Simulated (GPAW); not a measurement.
Entries from a set of simulations; values are calculated unless marked as measured.

### Screening of a field by a 8-layer slab of Ta(100)

The cell holds 8 atoms: 8 Ta. Cell: a = 3.310 Å, b = 3.310 Å, c = 25.585 Å, α = 90.0°, β = 90.0°, γ = 90.0°. Vacuum lies along c.

```xyz
8
Lattice="3.3100 0.0000 0.0000 0.0000 3.3100 0.0000 0.0000 0.0000 25.5850" Properties=species:S:1:pos:R:3
Ta    1.6550    1.6550    7.0000
Ta    0.0000    0.0000    8.6550
Ta    1.6550    1.6550   10.3100
Ta    0.0000    0.0000   11.9650
Ta    1.6550    1.6550   13.6095
Ta    0.0000    0.0000   15.3149
Ta    1.6550    1.6550   16.9820
Ta    0.0000    0.0000   18.4470
```

```yaml
method: GPAW, PAW setups; slab in vacuum (and 2 further levels or steps)
program: GPAW 26.7.0
settings_of_one_run: mode pw, cutoff 400 eV, PBE, k mesh (10, 10), fermi-dirac smearing, smearing width 0.1 eV, nbands 160, dipole on, probe 4.8 Å
cost: 9 runs, 86 min in all on 1 thread of Intel Xeon 6975P-C (Granite Rapids), shared host (the runs of this entry)
notes: The in-plane lattice was kept as typed, which isn’t the functional’s own and leaves some strain; spin-orbit coupling and temperature are left out.
work_function_upper_and_lower_face: 3.809 and 3.990 eV
dipole_along_the_normal: 0.0108 e Å
induced_dipole_per_field: 0.971 e Å per V/Å
out_of_plane_polarisability_per_area_alpha_eps_0_a: 16.0 Å
```

The field induces 0.971 e Å per V/Å, a polarisable thickness α/(ε0 A) of 16.0 Å beside 11.4 Å between the outermost nuclei. A perfect conductor would give the distance between its two image planes; a dielectric of thickness t gives t(1 - 1/ε). The two faces differ by 0.18 eV, the step that the slab's dipole makes (e p/(ε0 A) gives 0.18 eV), so the dipole layer is needed. The lowest atoms were held at bulk positions, which alone makes the faces unlike.

[Logs are printed without paths, hosts, clocks, repeated set-up lines and the standing remarks that a program may print on its own settings, such as how far it seeks lower states.]

[Hosts, paths, dates, database ids (printed as entryN), source tags and the programs' standing remarks are cut or masked in the printed files.]
